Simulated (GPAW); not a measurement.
# Calculated records

```
Work function of 1T-SnS2 monolayer at several levels
1.0
     3.69607    0.00000    0.00000
    -1.84803    3.20088    0.00000
     0.00000    0.00000   18.95490
S Sn
2 1
Direct
  0.66667 0.33333 0.42205
  0.33333 0.66667 0.57795
  0.00000 0.00000 0.50000
# method: GPAW, PAW setups; slab in vacuum (and 2 further levels or steps)
# program: GPAW 26.7.0
# settings of one run: mode pw, cutoff 400 eV, PBE, k mesh (9, 9), fermi-dirac smearing, smearing width 0.05 eV, nbands 200, dipole on, probe 5.8 Å, vac 8 Å
# cost: 9 runs, 9.9 min in all on 1 thread of Arm Neoverse V2, shared host (the runs of this entry)
# notes: Work functions of a gapped slab move with the place of the Fermi level in the gap; over the runs without a planted fault the highest filled level on the mesh lies 6.73 (lcao) to 7.20 eV (vdW-DF2) under the upper vacuum level. The layer’s cell and atoms come from the relaxation; spin-orbit coupling and temperature are left out.
# work function, both faces (Fermi level placed in the gap by the smearing): 5.99 eV
# ionisation energy from the upper face (highest filled level on the mesh): 6.83 eV
# electron affinity from the upper face (lowest empty Kohn-Sham level on the mesh): 5.18 eV
# dipole along the normal: 3.5e-4 e Å, near the numerical noise
```

[Logs are printed without paths, hosts, clocks, repeated set-up lines and the standing remarks that a program may print on its own settings, such as how far it seeks lower states.]

[Hosts, paths, dates, database ids (printed as entryN), source tags and the programs' standing remarks are cut or masked in the printed files.]
